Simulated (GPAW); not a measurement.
```
! title: 2H-LaBr2 monolayer: simulated STM images
! method: GPAW, PAW setups; slab in vacuum (and 1 further level or step)
! program: GPAW 26.7.0
! settings of one run: mode pw, cutoff 400 eV, PBE, k mesh (9, 9), fermi-dirac smearing, smearing width 0.05 eV, nbands 160, dipole on, probe 6.8 Å, height 4 Å, vac 9 Å, STM (-2, -1, 1.5) V
! cost: 2 runs, 9.3 min in all on 1 thread of Arm Neoverse V1, shared host (the runs of this entry)
! notes: The cell holds an odd number of electrons, so without spin polarisation it must come out metallic and without a moment, whatever its true state. The layer’s cell and atoms come from the relaxation; spin-orbit coupling and temperature are left out.
! work function, upper and lower face: 3.983 and 3.991 eV
! dipole along the normal: 6.0e-4 e Å
! corrugation at -2 V: 0.183 Å
! corrugation at -1 V: 0.183 Å
! corrugation at 1.5 V: 0.308 Å
CELL_PARAMETERS angstrom
4.15043 0.00000 0.00000
-2.07522 3.59438 0.00000
0.00000 0.00000 21.80520
ATOMIC_POSITIONS crystal
Br 0.33333 0.66667 0.41275
La 0.00000 0.00000 0.50000
Br 0.33333 0.66667 0.58726
```

[Logs are printed without paths, hosts, clocks, repeated set-up lines and the standing remarks that a program may print on its own settings, such as how far it seeks lower states.]

[Hosts, paths, dates, database ids (printed as entryN), source tags and the programs' standing remarks are cut or masked in the printed files.]
